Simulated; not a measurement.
# I(V) of Ag(111) / 5.0 Å / 3 layers Pt(111) / 4.5 Å / Ag(111)

Does scattering inside the middle film matter for Ag(111) / 5.0 Å / 3 layers Pt(111) / 4.5 Å / Ag(111)?

Program: an electronic-structure code. Level of theory: plane-wave DFT, PBE, PAW files; density and current solved under bias between two reservoirs (Landauer), atoms on ideal sites; PAW set soft_1. Results are calculated unless marked as measured.

## (1) Starting point

The cell holds 25 atoms: 22 Ag and 3 Pt. Its edges and angles: a = 2.889 Å, b = 2.889 Å, c = 74.855 Å, α = 90.0°, β = 90.0°, γ = 120.0°. It derives from Ag and Pt. Regions: left lead, 11 atoms (11 Ag); right lead, 11 atoms (11 Ag); film, 3 atoms (3 Pt). Vacuum lies along c.

## (2) With a voltage probe of 50 meV

The density is solved on a 8×8 mesh with one point along the slab's normal, since vacuum closes the cell; the transmission takes a finer 14×14 mesh, because tunnelling weighs small parts of the zone. The current is taken at 300 K, and the energy step of 0.036 eV resolves that Fermi function; the density is filled with the wider smearing of 0.1 eV, which the coarser mesh needs. The outer part of each lead acts as a reservoir. The middle film gets a voltage probe: a level width of 0.05 eV and a Fermi level of its own, at which no net current enters it.

input.yaml

```yaml
crystal:
  lattice:
    - [2.8893797293, 0.0, 0.0]
    - [-1.4446898646, 2.5022762467, 0.0]
    - [0.0, 0.0, 74.8548177663]
  atoms:
    - { symbol: Ag, position: [0.0, 0.0, 0.093514355] }
    - { symbol: Ag, position: [0.3333333333, 0.6666666667, 0.1250309459] }
    - { symbol: Ag, position: [0.6666666667, 0.3333333333, 0.1565475368] }
    - { symbol: Ag, position: [0.0, 0.0, 0.1880641277] }
    - { symbol: Ag, position: [0.3333333333, 0.6666666667, 0.2195807187] }
    - { symbol: Ag, position: [0.6666666667, 0.3333333333, 0.2510973096] }
    - { symbol: Ag, position: [0.0, 0.0, 0.2826139005] }
    - { symbol: Ag, position: [0.3333333333, 0.6666666667, 0.3141304914] }
    - { symbol: Ag, position: [0.6666666667, 0.3333333333, 0.3456470823] }
    - { symbol: Ag, position: [0.0, 0.0, 0.3771636733] }
    - { symbol: Ag, position: [0.3333333333, 0.6666666667, 0.4086802642] }
    - { symbol: Pt, position: [0.6666666667, 0.3333333333, 0.475476232] }
    - { symbol: Pt, position: [0.0, 0.0, 0.5033397984] }
    - { symbol: Pt, position: [0.3333333333, 0.6666666667, 0.5312033648] }
    - { symbol: Ag, position: [0.0, 0.0, 0.5913197358] }
    - { symbol: Ag, position: [0.3333333333, 0.6666666667, 0.6228363267] }
    - { symbol: Ag, position: [0.6666666667, 0.3333333333, 0.6543529177] }
    - { symbol: Ag, position: [0.0, 0.0, 0.6858695086] }
    - { symbol: Ag, position: [0.3333333333, 0.6666666667, 0.7173860995] }
    - { symbol: Ag, position: [0.6666666667, 0.3333333333, 0.7489026904] }
    - { symbol: Ag, position: [0.0, 0.0, 0.7804192813] }
    - { symbol: Ag, position: [0.3333333333, 0.6666666667, 0.8119358723] }
    - { symbol: Ag, position: [0.6666666667, 0.3333333333, 0.8434524632] }
    - { symbol: Ag, position: [0.0, 0.0, 0.8749690541] }
    - { symbol: Ag, position: [0.3333333333, 0.6666666667, 0.906485645] }
kpoints:
  mp_grid: { grid: [8, 8, 1] }
hamiltonian:
  xc: pbe
  pseudopotentials: { kind: paw, paw: { folder: soft_1 } }
scf:
  occupations: { method: fermi_dirac, width: 0.1 }
  max_iter: 80
output:
  current_voltage:
    leads: [[4, 5], [18, 19]]
    bias: [0.5]
    kmesh: [14, 14]
    de: 0.036
    electrode_ends: [10, 14]
    voltage_probe: { sites: [11, 13], broadening: 0.05 }
  write_potential: true
  write_density: true
  volumetric_format: npy
```

The run is started by

```console
> dft run input.yaml --threads 4 --pin off --max-ram 15360MiB --backend cpu --events-out ev --progress --plain --runs-dir out
```

Numbers of over 12 decimals in the logs are rounded to 6 here.

The log of the run:

```text
Engine: dft, x86_64-unknown-linux-gnu
Pseudopotentials: kind: paw
Pseudopotential: Ag, paw, valence charge 19, recommended cutoff 420 eV (normal), soft_1/Ag.paw
Pseudopotential: Pt, paw, valence charge 18, recommended cutoff 420 eV (normal), soft_1/Pt.paw
Functional definition: PBE
  parameter kappa = 0.804
  parameter beta = 0.066725
  exchange = pbe_x(kappa = kappa, mu = beta*pi^2/3)
  correlation = pbe_c(beta = beta)
Crystal: 25 atoms, lattice volume = 541.202 Å³
Basis set: ecut = 420 eV, 10559 PW (Γ)
Bands: 284, of which v1, the nominal top of the filled ones, is band 236 counted from 1 (235 counted from 0)
Symmetry: 6 space group operations
Space group: P3m1 (ITA 156), of the structure as read, at distance tolerance 8.1e-5 Å
k-points: 10 of 64 (time reversal used)
Non-local potential: Ag, projectors of the file, l = 0: 3, l = 1: 2, l = 2: 2, l = 3: 1
Non-local potential: Pt, projectors of the file, l = 0: 3, l = 1: 2, l = 2: 2, l = 3: 1
PAW form: soft (Blöchl's): semilocal exchange-correlation on the pseudo side does not see the compensation charge
PAW one-centre angular grid: Ag, 590 points (default); XC on 64 Gauss nodes
PAW one-centre angular grid: Pt, 590 points (default); XC on 64 Gauss nodes
Initial wavefunctions: pseudopotential atomic-orbital guess
Functional: x = pbe(κ = 0.804, μ = 0.219515), c = pbe(β = 0.066725)
SCF iter   1: F=—  HF=-204570.417186 eV  |F-HF|=—  |Δ(HF+E_count)|=         —  Δρ=6.21e-2  dr2=2.60e1  ethr=3.10e-3  ⟨swp⟩=5.7  Hψ=9819  notcnv=0  defer=116
preconditioner: auto → LDOS  [metal: Δε(μ)=0.030 eV  Ē_g=9.789 eV  σ=0.100 eV  W_gap=0.07  n_scr=188 (ndim 8)  ℏωp=26.3 eV  f_vac=0.202  D(μ)=13.81/eV (n_scr^D=50)  β→1.0]
SCF iter   2: F=—  HF=-204572.234703 eV  |F-HF|=—  |Δ(HF+E_count)|=    1.82e0  Δρ=7.76e-2  dr2=3.48e1  ethr=3.10e-3  ⟨swp⟩=2.6  Hψ=6069  notcnv=0  defer=294
SCF iter   3: F=—  HF=-204564.328208 eV  |F-HF|=—  |Δ(HF+E_count)|=    7.91e0  Δρ=7.10e-3  dr2=1.05e1  ethr=3.10e-3  ⟨swp⟩=2.3  Hψ=5264  notcnv=0  defer=303
SCF iter   4: F=—  HF=-204564.378729 eV  |F-HF|=—  |Δ(HF+E_count)|=   5.05e-2  Δρ=5.89e-3  dr2=5.12e0  ethr=2.22e-3  ⟨swp⟩=1.1  Hψ=3112  notcnv=0  defer=297
SCF iter   5: F=—  HF=-204564.352069 eV  |F-HF|=—  |Δ(HF+E_count)|=   2.67e-2  Δρ=1.69e-3  dr2=1.23e-1  ethr=1.08e-3  ⟨swp⟩=1.4  Hψ=2647  notcnv=0  defer=297
SCF iter   6: F=—  HF=-204564.348634 eV  |F-HF|=—  |Δ(HF+E_count)|=   3.44e-3  Δρ=6.74e-4  dr2=2.51e-2  ethr=2.61e-5  ⟨swp⟩=2.0  Hψ=3762  notcnv=0  defer=297
SCF iter   7: F=—  HF=-204564.348086 eV  |F-HF|=—  |Δ(HF+E_count)|=   5.48e-4  Δρ=3.35e-4  dr2=5.44e-3  ethr=5.31e-6  ⟨swp⟩=1.6  Hψ=2729  notcnv=0  defer=297
SCF iter   8: F=—  HF=-204564.348063 eV  |F-HF|=—  |Δ(HF+E_count)|=   2.36e-5  Δρ=1.60e-4  dr2=5.98e-4  ethr=1.15e-6  ⟨swp⟩=2.1  Hψ=3704  notcnv=0  defer=294
SCF iter   9: F=—  HF=-204564.348064 eV  |F-HF|=—  |Δ(HF+E_count)|=   8.54e-7  Δρ=5.58e-5  dr2=5.58e-5  ethr=1.27e-7  ⟨swp⟩=2.0  Hψ=3895  notcnv=0  defer=294
SCF iter  10: F=—  HF=-204564.348680 eV  |F-HF|=—  |Δ(HF+E_count)|=   6.16e-4  Δρ=2.14e-5  dr2=7.58e-6  ethr=1.18e-8  ⟨swp⟩=2.0  Hψ=4208  notcnv=0  defer=294
SCF iter  11: F=—  HF=-204564.348679 eV  |F-HF|=—  |Δ(HF+E_count)|=   5.13e-7  Δρ=6.38e-6  dr2=6.28e-7  ethr=1.61e-9  ⟨swp⟩=2.1  Hψ=4155  notcnv=0  defer=294
SCF iter  12: F=-204564.348679 eV  HF=-204564.348679 eV  |F-HF|=5.76e-8  |Δ(HF+E_count)|=   5.77e-8  Δρ=2.71e-6  dr2=7.91e-8  ethr=2.12e-11  ⟨swp⟩=11.8  Hψ=15961  notcnv=0
SCF 1 converged in 12 iterations: F = -204564.348679 eV  dr2 = 7.91e-8
  greatest PAW one-centre occupation: 1.001 electrons in one spin orbital (limit 2), on the Ag atom at site 16 (counted from 0), in its partial waves of l = 0
bias +0 V, iteration  1: dr2 1.02e-1 eV, mean Fermi level 12.8671 eV
bias +0 V, iteration  2: dr2 4.02e-3 eV, mean Fermi level 12.8651 eV
bias +0 V, iteration  3: dr2 5.52e-4 eV, mean Fermi level 12.8692 eV
bias +0 V, iteration  4: dr2 3.16e-5 eV, mean Fermi level 12.8690 eV
bias +0 V, iteration  5: dr2 1.01e-6 eV, mean Fermi level 12.8693 eV
bias +0 V, iteration  6: dr2 1.55e-7 eV, mean Fermi level 12.8695 eV
bias +0 V, iteration  7: dr2 2.37e-8 eV, mean Fermi level 12.8696 eV
transmission: 110 of 1056 steps passed
transmission: 214 of 1056 steps passed
[...]
transmission: 1056 of 1056 steps passed
bias +0.5 V, iteration  1: dr2 1.05e2 eV, mean Fermi level 12.9348 eV
bias +0.5 V, iteration  2: dr2 1.39e1 eV, mean Fermi level 12.8986 eV
bias +0.5 V, iteration  3: dr2 6.42e-1 eV, mean Fermi level 12.8835 eV
bias +0.5 V, iteration  4: dr2 5.66e-3 eV, mean Fermi level 12.8803 eV
bias +0.5 V, iteration  5: dr2 9.81e-5 eV, mean Fermi level 12.8807 eV
bias +0.5 V, iteration  6: dr2 1.35e-4 eV, mean Fermi level 12.8808 eV
bias +0.5 V, iteration  7: dr2 3.57e-6 eV, mean Fermi level 12.8808 eV
bias +0.5 V, iteration  8: dr2 6.20e-7 eV, mean Fermi level 12.8807 eV
bias +0.5 V, iteration  9: dr2 1.06e-7 eV, mean Fermi level 12.8807 eV
bias +0.5 V, iteration 10: dr2 1.78e-8 eV, mean Fermi level 12.8807 eV
transmission: 110 of 1056 steps passed
transmission: 214 of 1056 steps passed
[...]
transmission: 1056 of 1056 steps passed
bias +0.5 V, iteration  1: dr2 1.82e0 eV, mean Fermi level 12.9048 eV
bias +0.5 V, iteration  2: dr2 7.65e-2 eV, mean Fermi level 12.8876 eV
bias +0.5 V, iteration  3: dr2 8.71e-3 eV, mean Fermi level 12.8875 eV
bias +0.5 V, iteration  4: dr2 4.33e-4 eV, mean Fermi level 12.8863 eV
bias +0.5 V, iteration  5: dr2 1.03e-5 eV, mean Fermi level 12.8863 eV
bias +0.5 V, iteration  6: dr2 2.12e-6 eV, mean Fermi level 12.8864 eV
bias +0.5 V, iteration  7: dr2 9.59e-8 eV, mean Fermi level 12.8864 eV
transmission: 110 of 1056 steps passed
transmission: 214 of 1056 steps passed
[...]
transmission: 1056 of 1056 steps passed
bias +0.5 V, iteration  1: dr2 2.70e-1 eV, mean Fermi level 12.8771 eV
bias +0.5 V, iteration  2: dr2 1.11e-2 eV, mean Fermi level 12.8837 eV
bias +0.5 V, iteration  3: dr2 9.86e-4 eV, mean Fermi level 12.8838 eV
bias +0.5 V, iteration  4: dr2 7.10e-5 eV, mean Fermi level 12.8842 eV
bias +0.5 V, iteration  5: dr2 1.54e-6 eV, mean Fermi level 12.8842 eV
bias +0.5 V, iteration  6: dr2 2.59e-7 eV, mean Fermi level 12.8842 eV
bias +0.5 V, iteration  7: dr2 2.20e-8 eV, mean Fermi level 12.8841 eV
transmission: 110 of 1056 steps passed
transmission: 214 of 1056 steps passed
[...]
transmission: 1056 of 1056 steps passed
WARN: The output density's exchange-correlation potential varies sharply where the density is thin. Do not read a vacuum level from v_tot or v_xc, or from such a field of the output density. On a cell that repeats whose density bears no net charge and no dipole along the vacuum's axis use v_es (v_loc + v_h of the components); under efield.dipole_correction with no amplitude use v_es + v_field, which holds any externa [...]
SCF converged after 12 iterations
Free energy (F): -204564.348679 eV
Harris-Foulkes:  -204564.348679 eV  (|F-HF|=5.76e-8)
Internal energy: -204563.905306 eV  (E = F + TS)
E sigma→0 (E₀):  -204564.126993 eV
Entropy (-TS):   -0.443373 eV (-17.735 meV/atom)
Fermi energy:    12.861557 eV
--- Per-component energies (eV) ---
  E_band       = -7930.315122
  E_kinetic    = 12081.201687
  E_local      = -672349.355912  (includes V_loc(G=0)·N_el)
  E_nonlocal   = 1310.539090
  E_hartree    = 334112.547597
  E_xc         = -4193.580658
  E_vxc        = -5239.390378  (∫ρ·V_xc dr)
  E_paw        = -115471.942457  (= ΣΔE_a)
  E_vpaw       = -11958.404112  (= ΣTr[D̂ρ^β])
  E_aug_tail   = 0.011495  (compensation charges beyond the density's cutoff)
  E_ewald      = 239946.673851
  E_smearing   = -0.443373  (= −TS)
  E_closure    = 0.000000  (closes the sum)
  Σ components = -204564.348679   (vs F -204564.348679, Δ=0.00e0)
--- Band table (eV; the first three rows and the last of 10) ---
  k-point 0: bands = [... 232 lower, 9.9377, 9.9625, 10.0460, 10.0460, 10.0636, 10.7182, 10.7384, 11.4246, ... 44 higher]
  k-point 1: bands = [... 232 lower, 10.2566, 10.3132, 10.3871, 10.7682, 10.8765, 10.9245, 11.2501, 11.3975, ... 44 higher]
  k-point 2: bands = [... 232 lower, 10.6051, 11.2714, 11.2948, 11.3238, 11.4199, 11.4423, 12.0727, 12.0931, ... 44 higher]
  k-point 9: bands = [... 232 lower, 15.2090, 15.3433, 15.3433, 15.5342, 15.5342, 15.7723, 15.7724, 16.0361, ... 44 higher]
--- Current–voltage curve ---
  leads      : [4, 5] from 7.00 to 30.59 and [18, 19] from 44.26 to 67.85 Å, reservoirs outside 22.01 and 52.84
  electrodes : end at 30.59 and 44.26 Å
  density    : 300 bands, filled at a thermal energy of 1.000e-1 eV; current at 300 K
  bias (V)   current (A)   every other point   every other energy   edges, levels   drop (V)   electrons moved   misfit (meV)   iterations
        +0      0.0000e0            0.0000e0             0.0000e0        0.0000e0     +0.000            0.00e0           45.7   7
      +0.5     1.5230e-6           1.0872e-6            1.5231e-6      1.5607e-12     +0.478           5.49e-3           45.9   24
  At 0 V the conductance is 3.6988e-6 S, 5.1158e13 S/m².
```

Wall time 4.6 min (4 threads of Intel Xeon Platinum 8375C at 2.90GHz (Ice Lake), shared host); peak memory 3.8 GiB.

Numbers from this step:

* free energy: -204564.3487 eV
* energy at zero smearing: -204564.1270 eV
* Fermi energy: 12.86 eV
* conductance at 0 V: 5.12e13 S/m²
* conductance at 0 V per cell: 0.04774 G₀
* current at 0.5 V: 1.52e-6 A
* voltage drop at 0.5 V: 0.4781 V
* cell area: 7.230 Å²
* I/V at the lowest positive bias, per cell: 0.03931 G₀

Cell area 7.230 Å². Table of current through one cell, I by bias:

```
bias (V)  current through one cell, I (μA)
   0.000                                 0
   0.500                              1.52
```

Curves for up to five of the biases; the window between the two Fermi levels is ±V/2. The transmission per spin, zone mean by energy, zero at the mean Fermi level; read off at these points:

```
energy (eV)     0 V    0.5 V
     -0.540       -   0.0289
     -0.504       -   0.0267
     -0.468       -   0.0249
     -0.432       -   0.0250
     -0.396       -   0.0251
     -0.360       -   0.0230
     -0.324       -   0.0195
     -0.288  0.0270   0.0172
     -0.252  0.0256   0.0171
     -0.216  0.0226   0.0180
     -0.180  0.0196   0.0164
     -0.144  0.0184   0.0134
     -0.108  0.0193   0.0107
     -0.072  0.0208  0.00917
     -0.036  0.0189  0.00957
      0.000  0.0148   0.0106
      0.036  0.0117   0.0118
      0.072  0.0103   0.0119
      0.108  0.0108   0.0115
      0.144  0.0119   0.0126
      0.180  0.0130   0.0148
      0.216  0.0127   0.0182
      0.252  0.0127   0.0222
      0.288  0.0146   0.0252
      0.324       -   0.0265
      0.360       -   0.0265
      0.396       -   0.0256
      0.432       -   0.0237
      0.468       -   0.0209
      0.504       -   0.0159
      0.540       -   0.0144
```

Open channels of the leads at 0 V, zone mean against energy, zero at the Fermi level:

```
energy (eV)  channels left  channels right
     -0.288          0.842           0.842
     -0.252          0.842           0.842
     -0.216          0.842           0.842
     -0.180          0.842           0.842
     -0.144          0.842           0.842
     -0.108          0.842           0.842
     -0.072          0.842           0.842
     -0.036          0.842           0.842
      0.000          0.842           0.842
      0.036          0.842           0.842
      0.072          0.811           0.811
      0.108          0.811           0.811
      0.144          0.811           0.811
      0.180          0.811           0.811
      0.216          0.811           0.811
      0.252          0.811           0.811
      0.288          0.811           0.811
```

Hartree potential energy less that at 0 V, planar mean, 0.5 V against z:

```
z (Å)  Hartree potential energy less that at 0 V, planar mean, 0.5 V (eV)
  0.0                                                              0.0157
  2.5                                                               0.131
  5.0                                                               0.240
  7.5                                                               0.264
 10.0                                                               0.263
 12.5                                                               0.261
 15.0                                                               0.259
 17.5                                                               0.253
 20.0                                                               0.251
 22.5                                                               0.252
 25.0                                                               0.251
 27.5                                                               0.257
 30.0                                                               0.247
 32.5                                                               0.134
 35.0                                                              -0.115
 37.5                                                              -0.129
 40.0                                                              -0.123
 42.5                                                              -0.161
 45.0                                                              -0.217
 47.5                                                              -0.225
 50.0                                                              -0.220
 52.5                                                              -0.222
 55.0                                                              -0.223
 57.5                                                              -0.226
 60.0                                                              -0.232
 62.5                                                              -0.233
 65.0                                                              -0.234
 67.5                                                              -0.235
 70.0                                                              -0.204
 72.5                                                             -0.0932
```

The biased cycles converged, and the potential of a lead differs from one period to the next by at most 46 meV, within some hundredths of an eV as wanted.

By hand: at 0.5 V the transmission averages 0.0130 per spin between −V/2 and V/2, so I ≈ G0 T V = 7.748×10⁻⁵ S × 0.0130 × 0.5 V = 5.0e-7 A, against 1.5e-6 A from the program's sum. The listed transmission is the coherent part alone; the rest of the current passes by way of the voltage probe.

(Part 1 of 2 ends here.)

[Logs are printed without paths, hosts, clocks, repeated set-up lines and the standing remarks that a program may print on its own settings, such as how far it seeks lower states.]

[Hosts, paths, dates, database ids (printed as entryN), source tags and the programs' standing remarks are cut or masked in the printed files.]
